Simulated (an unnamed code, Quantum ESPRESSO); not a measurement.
# NaV (Pm-3m): from the cell to the phonon bands, part 2 of 3

How does NaV (Pm-3m) vibrate, and is this structure a minimum?

Quantum ESPRESSO 7.5; DFT LDA, scalar-relativistic, plane waves, GBRV ultrasoft pseudopotentials.

So far. Step 2 (A probe with smearing): No gap opens on this mesh, so smearing is kept; the start stands at -9.3 GPa. Step 4 (Ground state): The cell stands at -0.015 GPa, close enough for phonons. The relaxed cell has a = 3.259 Å (conventional setting).

The structure was built from a prototype and need not be the compound's stable phase.

## 5. Linear response on the mesh

Linear response treats each wavevector in the unit cell, with no supercell; the 4×4×4 mesh fixes the range of the force constants to be had.

File ph.in:

```
phonons
&INPUTPH
  prefix       = 'x'
  outdir       = './tmp'
  fildyn       = 'x.dyn'
  tr2_ph       = 1.0d-18
  alpha_mix(1) = 0.4
  nmix_ph      = 8
  ldisp        = .true.
  nq1          = 4
  nq2          = 4
  nq3          = 4
/
```

Started as:

```console
OMP_NUM_THREADS=1 mpirun -n 4 ph.x -nk 4 -in ph.in > ph.out
```

Numbers of over 12 decimals in the logs are rounded to 6 here.

Output:

```text
[banners, grids, parts of the stress and lines that vanish by symmetry left out]
[banner, memory and clock lines left out]
Program PHONON v.7.5

[...]
Exchange-correlation= PZ
                           (   1   1   0   0   0   0   0)
[...]
(  10 q-points):
[...]
kinetic-energy cut-off    =      45.0000  Ry
     charge density cut-off    =     270.0000  Ry
     convergence threshold     =      1.0E-18
[...]
Exchange-correlation= PZ
                           (   1   1   0   0   0   0   0)
[...]
q = (   0.0000000   0.0000000   0.0000000 )
     49 Sym.Ops. (with q -> -q+G )
     G cutoff =  259.4040  (  17461 G-vectors)     FFT grid: ( 36, 36, 36)
     G cutoff =  172.9360  (   9459 G-vectors)  smooth grid: ( 27, 27, 27)
     number of k points=    35  Marzari-Vanderbilt smearing, width (Ry)=  0.0200
[...]
Mode symmetry, O_h (m-3m)  point group:
[...]
Representation #   1 modes #   1   2   3
[...]
End of self-consistent calculation
     Convergence has been achieved
     Representation #   2 modes #   4   5   6
[...]
End of self-consistent calculation
     Convergence has been achieved
[...]
q = (    0.000000000   0.000000000   0.000000000 )
[...]
freq (    1) =      -0.323197 [THz] =     -10.780695 [cm-1]
     freq (    2) =      -0.323197 [THz] =     -10.780695 [cm-1]
     freq (    3) =      -0.323197 [THz] =     -10.780695 [cm-1]
     freq (    4) =       8.169822 [THz] =     272.515942 [cm-1]
     freq (    5) =       8.169822 [THz] =     272.515942 [cm-1]
     freq (    6) =       8.169822 [THz] =     272.515942 [cm-1]
[...]
Mode symmetry, O_h (m-3m)  point group:
     freq (   1-   3) =        -10.8  [cm-1]   --> T_1u G_15  G_4- I
     freq (   4-   6) =        272.5  [cm-1]   --> T_1u G_15  G_4- I
[...]
Mode symmetry, C_4v (4mm)  point group:
[...]
Representation #   1 mode #   1
[...]
End of self-consistent calculation
     Convergence has been achieved
     Representation #   2 mode #   2
[...]
End of self-consistent calculation
     Convergence has been achieved
     Representation #   3 modes #   3   4
[...]
Convergence has been achieved
     Representation #   4 modes #   5   6
[...]
Convergence has been achieved
[...]
q = (    0.000000000   0.000000000   0.250000000 )
[...]
freq (    1) =       0.566433 [THz] =      18.894187 [cm-1]
     freq (    2) =       2.788525 [THz] =      93.015189 [cm-1]
     freq (    3) =       2.788525 [THz] =      93.015189 [cm-1]
     freq (    4) =       7.569638 [THz] =     252.495955 [cm-1]
     freq (    5) =       7.569638 [THz] =     252.495955 [cm-1]
     freq (    6) =       7.830144 [THz] =     261.185475 [cm-1]
[...]
Mode symmetry, C_4v (4mm)  point group:
     freq (   1-   1) =         18.9  [cm-1]   --> A_1  G_1 D_1
     freq (   2-   3) =         93.0  [cm-1]   --> E    G_5 D_5
     freq (   4-   5) =        252.5  [cm-1]   --> E    G_5 D_5
     freq (   6-   6) =        261.2  [cm-1]   --> A_1  G_1 D_1
[...]
Mode symmetry, D_4h(4/mmm) point group:
[...]
Representation #   1 mode #   1
[...]
Convergence has been achieved
     Representation #   2 modes #   2   3
[...]
Convergence has been achieved
     Representation #   3 mode #   4
[...]
Convergence has been achieved
     Representation #   4 modes #   5   6
[...]
Convergence has been achieved
[...]
q = (    0.000000000   0.000000000  -0.500000000 )
[...]
freq (    1) =      -2.974525 [THz] =     -99.219490 [cm-1]
     freq (    2) =       4.457766 [THz] =     148.695064 [cm-1]
[...]
Mode symmetry, D_4h(4/mmm) point group:
     freq (   1-   1) =        -99.2  [cm-1]   --> A_1g X_1  M_1
     freq (   2-   3) =        148.7  [cm-1]   --> E_g  X_5  M_5
     freq (   4-   5) =        218.8  [cm-1]   --> E_u  X_5' M_5'
     freq (   6-   6) =        260.4  [cm-1]   --> A_2u X_4' M_4'
[...]
Mode symmetry, C_2v (mm2)  point group:
[...]
Convergence has been achieved
[...]
Convergence has been achieved
[...]
Convergence has been achieved
[...]
Convergence has been achieved
[...]
q = (    0.000000000   0.250000000   0.250000000 )
[...]
Mode symmetry, C_2v (mm2)  point group:
     freq (   1-   1) =        -89.8  [cm-1]   --> B_2  D_4  S_4
     freq (   2-   2) =         96.1  [cm-1]   --> A_1  D_1  S_1
     freq (   3-   3) =        114.7  [cm-1]   --> B_1  D_3  S_3
     freq (   4-   4) =        237.6  [cm-1]   --> B_1  D_3  S_3
     freq (   5-   5) =        241.6  [cm-1]   --> A_1  D_1  S_1
     freq (   6-   6) =        283.4  [cm-1]   --> B_2  D_4  S_4
[...]
Mode symmetry, C_2v (mm2)  point group:
[...]
q = (    0.000000000   0.250000000  -0.500000000 )
[...]
Mode symmetry, C_2v (mm2)  point group:
     freq (   1-   1) =       -137.1  [cm-1]   --> A_1  D_1  S_1
     freq (   2-   2) =         14.2  [cm-1]   --> B_2  D_4  S_4
     freq (   3-   3) =        139.6  [cm-1]   --> A_2  D_2  S_2
     freq (   4-   4) =        217.0  [cm-1]   --> B_1  D_3  S_3
     freq (   5-   5) =        257.0  [cm-1]   --> A_1  D_1  S_1
     freq (   6-   6) =        284.2  [cm-1]   --> B_2  D_4  S_4
[...]
Mode symmetry, D_4h(4/mmm) point group:
[...]
q = (    0.000000000  -0.500000000  -0.500000000 )
[...]
Mode symmetry, D_4h(4/mmm) point group:
     freq (   1-   2) =       -147.0  [cm-1]   --> E_u  X_5' M_5'
     freq (   3-   3) =        131.0  [cm-1]   --> B_1u X_2' M_2'
     freq (   4-   4) =        215.3  [cm-1]   --> A_2u X_4' M_4'
     freq (   5-   6) =        285.0  [cm-1]   --> E_u  X_5' M_5'
[...]
Mode symmetry, C_3v (3m)   point group:
[...]
q = (    0.250000000   0.250000000   0.250000000 )
[...]
Mode symmetry, C_3v (3m)   point group:
     freq (   1-   1) =         49.6  [cm-1]   --> A_1  L_1
     freq (   2-   3) =         57.0  [cm-1]   --> E    L_3
     freq (   4-   4) =        250.8  [cm-1]   --> A_1  L_1
     freq (   5-   6) =        266.8  [cm-1]   --> E    L_3
[...]
Mode symmetry, C_2v (mm2)  point group:
[...]
Convergence has been achieved
[...]
Convergence has been achieved
[...]
q = (    0.250000000   0.250000000  -0.500000000 )
[...]
Mode symmetry, C_2v (mm2)  point group:
     freq (   1-   1) =       -137.8  [cm-1]   --> A_1  D_1  S_1
     freq (   2-   2) =        -16.5  [cm-1]   --> B_2  D_4  S_4
     freq (   3-   3) =        138.2  [cm-1]   --> A_2  D_2  S_2
     freq (   4-   4) =        239.1  [cm-1]   --> B_1  D_3  S_3
     freq (   5-   5) =        256.3  [cm-1]   --> A_1  D_1  S_1
     freq (   6-   6) =        282.7  [cm-1]   --> B_2  D_4  S_4
[...]
Mode symmetry, C_4v (4mm)  point group:
[...]
Representation #   1 mode #   1
[...]
Convergence has been achieved
     Representation #   2 mode #   2
[...]
Convergence has been achieved
     Representation #   3 modes #   3   4
[...]
Convergence has been achieved
     Representation #   4 modes #   5   6
[...]
Convergence has been achieved
[...]
q = (    0.250000000  -0.500000000  -0.500000000 )
[...]
freq (    5) =       8.190388 [THz] =     273.201942 [cm-1]
     freq (    6) =       8.190388 [THz] =     273.201942 [cm-1]
[...]
Mode symmetry, C_4v (4mm)  point group:
     freq (   1-   2) =       -120.3  [cm-1]   --> E    G_5 D_5
     freq (   3-   3) =        135.6  [cm-1]   --> B_2  G_4 D_2'
     freq (   4-   4) =        237.4  [cm-1]   --> A_1  G_1 D_1
     freq (   5-   6) =        273.2  [cm-1]   --> E    G_5 D_5
[...]
Mode symmetry, O_h (m-3m)  point group:
[...]
Representation #   1 modes #   1   2   3
[...]
End of self-consistent calculation
     Convergence has been achieved
     Representation #   2 modes #   4   5   6
[...]
End of self-consistent calculation
     Convergence has been achieved
[...]
q = (   -0.500000000  -0.500000000  -0.500000000 )
[...]
freq (    1) =      -1.502176 [THz] =     -50.107187 [cm-1]
     freq (    2) =      -1.502176 [THz] =     -50.107187 [cm-1]
     freq (    3) =      -1.502176 [THz] =     -50.107187 [cm-1]
     freq (    4) =       7.717863 [THz] =     257.440203 [cm-1]
     freq (    5) =       7.717863 [THz] =     257.440203 [cm-1]
     freq (    6) =       7.717863 [THz] =     257.440203 [cm-1]
[...]
Mode symmetry, O_h (m-3m)  point group:
     freq (   1-   3) =        -50.1  [cm-1]   --> T_2g G_25' G_5+
     freq (   4-   6) =        257.4  [cm-1]   --> T_1u G_15  G_4-


[key lines of the parts left out:]
the Fermi energy is     8.6588 ev
```

Numbers from this step:

```yaml
largest_acoustic_frequency_at_the_zone_centre_before_the_sum_rule: -10.78 cm⁻¹
highest_optical_zone_centre_mode_no_lo_to_term: 272.5 cm⁻¹
lowest_optical_zone_centre_mode: 272.5 cm⁻¹
lowest_mode_on_the_q_mesh_acoustic_ones_at_the_zone_centre_apart: -147.0 cm⁻¹
```

Frequencies (cm⁻¹) at each irreducible wavevector; negative means imaginary. Frequencies by wavevector:

| q (fractions) | star | mode 1 | mode 2 | mode 3 | mode 4 | mode 5 | mode 6 |
| --- | --- | --- | --- | --- | --- | --- | --- |
| 0 0 0 | 1 | -10.78 | -10.78 | -10.78 | 272.5 | 272.5 | 272.5 |
| 0 0 0.25 | 6 | 18.89 | 93.02 | 93.02 | 252.5 | 252.5 | 261.2 |
| 0 0 -0.5 | 3 | -99.22 | 148.7 | 148.7 | 218.8 | 218.8 | 260.4 |
| 0 0.25 0.25 | 12 | -89.77 | 96.11 | 114.7 | 237.6 | 241.6 | 283.4 |
| 0 0.25 -0.5 | 12 | -137.1 | 14.18 | 139.6 | 217 | 257 | 284.2 |
| 0 -0.5 -0.5 | 3 | -147 | -147 | 131 | 215.3 | 285.1 | 285.1 |
| 0.25 0.25 0.25 | 8 | 49.56 | 57 | 57 | 250.8 | 266.8 | 266.8 |
| 0.25 0.25 -0.5 | 12 | -137.8 | -16.51 | 138.2 | 239.1 | 256.3 | 282.7 |
| 0.25 -0.5 -0.5 | 6 | -120.3 | -120.3 | 135.6 | 237.4 | 273.2 | 273.2 |
| -0.5 -0.5 -0.5 | 1 | -50.11 | -50.11 | -50.11 | 257.4 | 257.4 | 257.4 |

The acoustic modes at Γ come out as far as 10.8 cm⁻¹ from zero, where they should vanish, a sizeable error of basis and grid.

## 6. Fourier transform to real space

The dynamical matrices of the mesh are Fourier-transformed to force constants in real space.

File q2r.in:

```
&INPUT
  fildyn = 'x.dyn'
  zasr   = 'crystal'
  flfrc  = 'x.fc'
/
```

Started as:

```console
q2r.x < q2r.in > q2r.out
```

Output:

```text
[banners, grids, parts of the stress and lines that vanish by symmetry left out]
[banner, memory and clock lines left out]
Program Q2R v.7.5

  reading grid info from file x.dyn0

  reading force constants from file x.dyn1
  Dielectric Tensor not found
  nqs=            1
 q=   0.00000000  0.00000000  0.00000000
  reading force constants from file x.dyn2
  nqs=            6
 q=   0.00000000  0.00000000  0.25000000
[...]
reading force constants from file x.dyn9
  nqs=            6
[...]
q=  -0.50000000 -0.25000000  0.50000000
  reading force constants from file x.dyn10
  nqs=            1
 q=  -0.50000000 -0.50000000 -0.50000000

      q-space grid ok, #points =   64

      fft-check success (sum of imaginary terms < 10^-12)
```

## 7. Dispersion

From the force constants any wavevector is cheap; points of the mesh come back as solved, but for the sum rule and, in polar crystals, the LO-TO term at Γ; the rest is interpolation.

File matdyn.in:

```
&INPUT
  asr              = 'crystal'
  flfrc            = 'x.fc'
  flfrq            = 'x.freq'
  flvec            = 'x.modes'
  q_in_band_form   = .true.
  q_in_cryst_coord = .true.
/
8
  0.0000000   0.0000000   0.0000000  12  ! GAMMA
  0.0000000   0.5000000   0.0000000  12  ! X
  0.5000000   0.5000000   0.0000000  12  ! M
  0.0000000   0.0000000   0.0000000  12  ! GAMMA
  0.5000000   0.5000000   0.5000000  12  ! R
  0.0000000   0.5000000   0.0000000   1  ! X
  0.5000000   0.5000000   0.5000000  12  ! R
  0.5000000   0.5000000   0.0000000   1  ! M
```

Started as:

```console
matdyn.x -in matdyn.in > matdyn.out
```

Output:

```text
[banner, memory and clock lines left out]
Program MATDYN v.7.5

 mass for atomic type   1 not given; uses mass from file x.fc
 mass for atomic type   2 not given; uses mass from file x.fc
 Norm of the difference between old and new effective charges:    0.000000

 Norm of the difference between old and new force-constants:   8.11706e-05

     Message from routine matdyn:
     Z* not found in file x.fc, TO-LO splitting at q=0 will be absent!
     Message from routine matdyn:
     Z* not found in file x.fc, TO-LO splitting at q=0 will be absent!

Note: The following floating-point exceptions are signalling: IEEE_UNDERFLOW_FLAG
```

Numbers from this step:

```
lowest frequency on the path : -147.0 cm⁻¹
```

Matdyn.x, sum rule crystal. The phonon branches at the labelled points (cm⁻¹):

| point | branch 1 | branch 2 | branch 3 | branch 4 | branch 5 | branch 6 |
| --- | --- | --- | --- | --- | --- | --- |
| Γ | 0 | 0 | 0 | 272 | 272 | 272 |
| halfway | 19 | 93 | 93 | 252 | 252 | 261 |
| X | -99 | 149 | 149 | 219 | 219 | 260 |
| halfway | -137 | 14 | 140 | 217 | 257 | 284 |
| M | -147 | -147 | 131 | 215 | 285 | 285 |
| halfway | -90 | 96 | 115 | 238 | 242 | 283 |
| Γ | 0 | 0 | 0 | 272 | 272 | 272 |
| halfway | 50 | 57 | 57 | 251 | 267 | 267 |
| R | -50 | -50 | -50 | 257 | 257 | 257 |
| halfway | -138 | -16 | 138 | 239 | 256 | 283 |
| X | -99 | 149 | 149 | 219 | 219 | 260 |
| jump to R | -50 | -50 | -50 | 257 | 257 | 257 |
| halfway | -120 | -120 | 136 | 237 | 273 | 273 |
| M | -147 | -147 | 131 | 215 | 285 | 285 |

The phonon branches as a text plot (rows in cm⁻¹):

```
    277 |**       **********************          ******    *****
    259 |  *******  *      ** ***  **   **************  ****
    241 |    *     *         **      * *          *****     **
    223 |     ***************         *               ****    ***
    205 |
    187 |
    169 |
    151 |      ****                                  *****    *
    133 |     *  * **********                      **  **    * **
    115 |    *    *          **      **           *         *
     97 |   *                * *       *
     79 |          *          *     *            *    *    *
     61 |  *                   **       ***
     43 |  *                *   *  *  ***  *    *    *
     25 |** *                    *   *
      6 |*                        ***
    -12 |                        *          **      *
    -30 |    *                  *                         *
    -48 |                      *              ******      *
    -66 |           *      *  *          *    *
    -84 |     *              *            ****  *          *
   -102 |      ***   *    * *                    *      **  *
   -120 |         *        *                      *    *     *
   -138 |          ********                        ****       ***
         Γ      X      M          Γ            R        X|R     M
```

Lowest modes at the softest wavevector of the mesh; phase exp(i q.(R + tau)). Modes at q = (0.500, 0.000, 0.500), with each element's share of the kinetic energy (negative means imaginary):

| mode | frequency (cm⁻¹) | Na % | V % |
| --- | --- | --- | --- |
| 1 | -147.0 | 15 | 85 |
| 2 | -147.0 | 15 | 85 |
| 3 | 131.0 | 0 | 100 |
| 4 | 215.3 | 100 | 0 |
| 5 | 285.0 | 85 | 15 |
| 6 | 285.0 | 85 | 15 |

Displacements in mode 2 (-147.0 cm⁻¹), the largest set to 1, in the home cell:
```
Na1 -0.62  0.00  0.00
V2   0.00  0.00 -1.00
```

Displacements in mode 3 (131.0 cm⁻¹), the largest set to 1, in the home cell:
```
Na1  0.00  0.00  0.00
V2   0.00 -1.00  0.00
```

Force constants by pair (phonopy on the run's constants); pairs near half the supercell's span include their periodic images. Pair force constants, by row:

| atom | neighbour | distance (Å) | third of the trace (eV/Å²) | along the pair's line (eV/Å²) |
| --- | --- | --- | --- | --- |
| Na1 | itself | 0 | 4.874 | – |
| Na1 | V | 2.822 | -0.5239 | -1.768 |
| Na1 | Na | 3.259 | -0.1058 | -0.3947 |
| Na1 | Na | 4.609 | 0.0073 | 0.0188 |
| Na1 | V | 5.404 | -0.0038 | -0.0338 |
| Na1 | Na | 5.645 | -3.00e-4 | 0.0031 |
| Na1 | Na | 6.518 | -0.0058 | -2.00e-4 |
| Na1 | V | 7.103 | -0.0019 | -0.0042 |
| Na1 | Na | 7.287 | -1.00e-4 | 0.0014 |
| V2 | itself | 0 | 1.888 | – |
| V2 | Na | 2.822 | -0.5239 | -1.768 |
| V2 | V | 3.259 | 0.3779 | 1.36 |
| V2 | V | 4.609 | 0.0531 | 0.197 |
| V2 | Na | 5.404 | -0.0038 | -0.0338 |
| V2 | V | 5.645 | -0.013 | -0.0589 |
| V2 | V | 6.518 | -0.1913 | -0.6349 |
| V2 | Na | 7.103 | -0.0019 | -0.0042 |
| V2 | V | 7.287 | 0.019 | 0.072 |

Mode patterns, pair constants, displacements and means over the zone were worked out by phonopy from the force constants of q2r.x.

The path dips to 147i cm⁻¹.

## 8. Sums over the zone

Sums over the zone need many more wavevectors than were solved, so the interpolation is sampled on a dense mesh.

File matdyn.in:

```
&INPUT
  asr    = 'crystal'
  flfrc  = 'x.fc'
  dos    = .true.
  fldos  = 'x.dos'
  nk1    = 14
  nk2    = 14
  nk3    = 14
  deltaE = 0.3
/
```

Started as:

```console
matdyn.x -in matdyn.in > matdyn.out
```

Output:

```text
[banner, memory and clock lines left out]
Program MATDYN v.7.5

 mass for atomic type   1 not given; uses mass from file x.fc
 mass for atomic type   2 not given; uses mass from file x.fc
 Norm of the difference between old and new effective charges:    0.000000

 Norm of the difference between old and new force-constants:   8.11706e-05

     Message from routine matdyn:
     Z* not found in file x.fc, TO-LO splitting at q=0 will be absent!

Note: The following floating-point exceptions are signalling: IEEE_UNDERFLOW_FLAG
```

Numbers from this step:

| Quantity | Value |
| --- | --- |
| share of modes beyond 3i cm⁻¹ on the dense interpolated mesh | 0.2414 |

The phonon density of states has structure finer than the step of the table below, so its rows give means over 20 cm⁻¹, whole bins alone (the curve runs from -147 to 285 cm⁻¹). Peaks (cm⁻¹: height): total -133.5: 0.0204, 114.9: 0.0286, 139.2: 0.0392, 233.7: 0.053, 282.3: 0.0794; Na 233.7: 0.0497, 282.3: 0.0659; V -133.5: 0.0179, 114.9: 0.0260, 139.2: 0.0382, 282.3: 0.0134.

Tetrahedra. The phonon density of states by wavenumber; means over each step; values in 1/cm⁻¹/cell:

| wavenumber (cm⁻¹) | total | Na | V |
| --- | --- | --- | --- |
| -120 | 0.0168 | 0.00204 | 0.0148 |
| -100 | 0.0143 | 0.00176 | 0.0125 |
| -80 | 0.0102 | 0.00147 | 0.00879 |
| -60 | 0.00913 | 0.00141 | 0.00771 |
| -40 | 0.00584 | 0.00104 | 0.00479 |
| -20 | 0.00310 | 5.4e-4 | 0.00256 |
| 0 | 0.00249 | 3.9e-4 | 0.00210 |
| 20 | 0.00231 | 3.3e-4 | 0.00198 |
| 40 | 0.00272 | 4.5e-4 | 0.00227 |
| 60 | 0.00473 | 8.4e-4 | 0.00389 |
| 80 | 0.00872 | 0.00138 | 0.00734 |
| 100 | 0.0126 | 0.00170 | 0.0109 |
| 120 | 0.0209 | 0.00201 | 0.0189 |
| 140 | 0.0241 | 8.6e-4 | 0.0232 |
| 160 | 0 | 0 | 0 |
| 180 | 0 | 0 | 0 |
| 200 | 0 | 0 | 0 |
| 220 | 0.0191 | 0.0184 | 6.9e-4 |
| 240 | 0.0404 | 0.0371 | 0.00327 |
| 260 | 0.0397 | 0.0345 | 0.00516 |

## 9. Zone-centre analysis

A rigid shift of the crystal must cost nothing, but grids and finite bases break this; the acoustic sum rule is imposed before the matrix is diagonalised again.

File dynmat.in:

```
&INPUT
  fildyn = 'x.dyn1'
  asr    = 'simple'
  fileig = 'dynmat.eig'
/
```

Started as:

```console
dynmat.x -in dynmat.in > dynmat.out
```

Output:

```text
[banner, memory and clock lines left out]
Program DYNMAT v.7.5

     Reading Dynamical Matrix from file x.dyn1
     ...Force constants read
     ...epsilon and Z* not read (not found on file)
     A direction for q was not specified:TO-LO splitting will be absent

     Polarizability (A^3 units)
     multiply by 1.000000 for Clausius-Mossotti correction
         0.000000    0.000000    0.000000
         0.000000    0.000000    0.000000
         0.000000    0.000000    0.000000

     IR activities are in (D/A)^2/amu units

# mode   [cm-1]    [THz]      IR
    1     -0.00   -0.0000    0.0000
    2     -0.00   -0.0000    0.0000
    3      0.00    0.0000    0.0000
    4    272.72    8.1761    0.0000
    5    272.72    8.1761    0.0000
    6    272.72    8.1761    0.0000
```

Read from the output:

```
highest optical zone-centre mode (no LO-TO term) : 272.7 cm⁻¹
lowest optical zone-centre mode                  : 272.7 cm⁻¹
```

Unit eigenvectors of the mass-weighted matrix after the sum rule; no LO-TO term. Modes at Γ, with each element's share of the kinetic energy:

| mode | frequency (cm⁻¹) | symmetry | Na % | V % |
| --- | --- | --- | --- | --- |
| 1 | 0.0 | acoustic | 31 | 69 |
| 2 | 0.0 | acoustic | 31 | 69 |
| 3 | 0.0 | acoustic | 31 | 69 |
| 4 | 272.7 | T1u | 69 | 31 |
| 5 | 272.7 | T1u | 69 | 31 |
| 6 | 272.7 | T1u | 69 | 31 |

Displacements in mode 6 (272.7 cm⁻¹), the largest set to 1:
```
Na1  0.00  0.00  1.00
V2   0.00  0.00 -0.45
```

The rule moves no optical mode by more than 0.3 cm⁻¹.

(Continued in part 3 of 3.)

[Host names and launcher messages were left out of these logs when they were recorded.]

[Logs are printed without paths, hosts, clocks, repeated set-up lines and the standing remarks that a program may print on its own settings, such as how far it seeks lower states.]

[Hosts, paths, dates, database ids (printed as entryN), source tags and the programs' standing remarks are cut or masked in the printed files.]
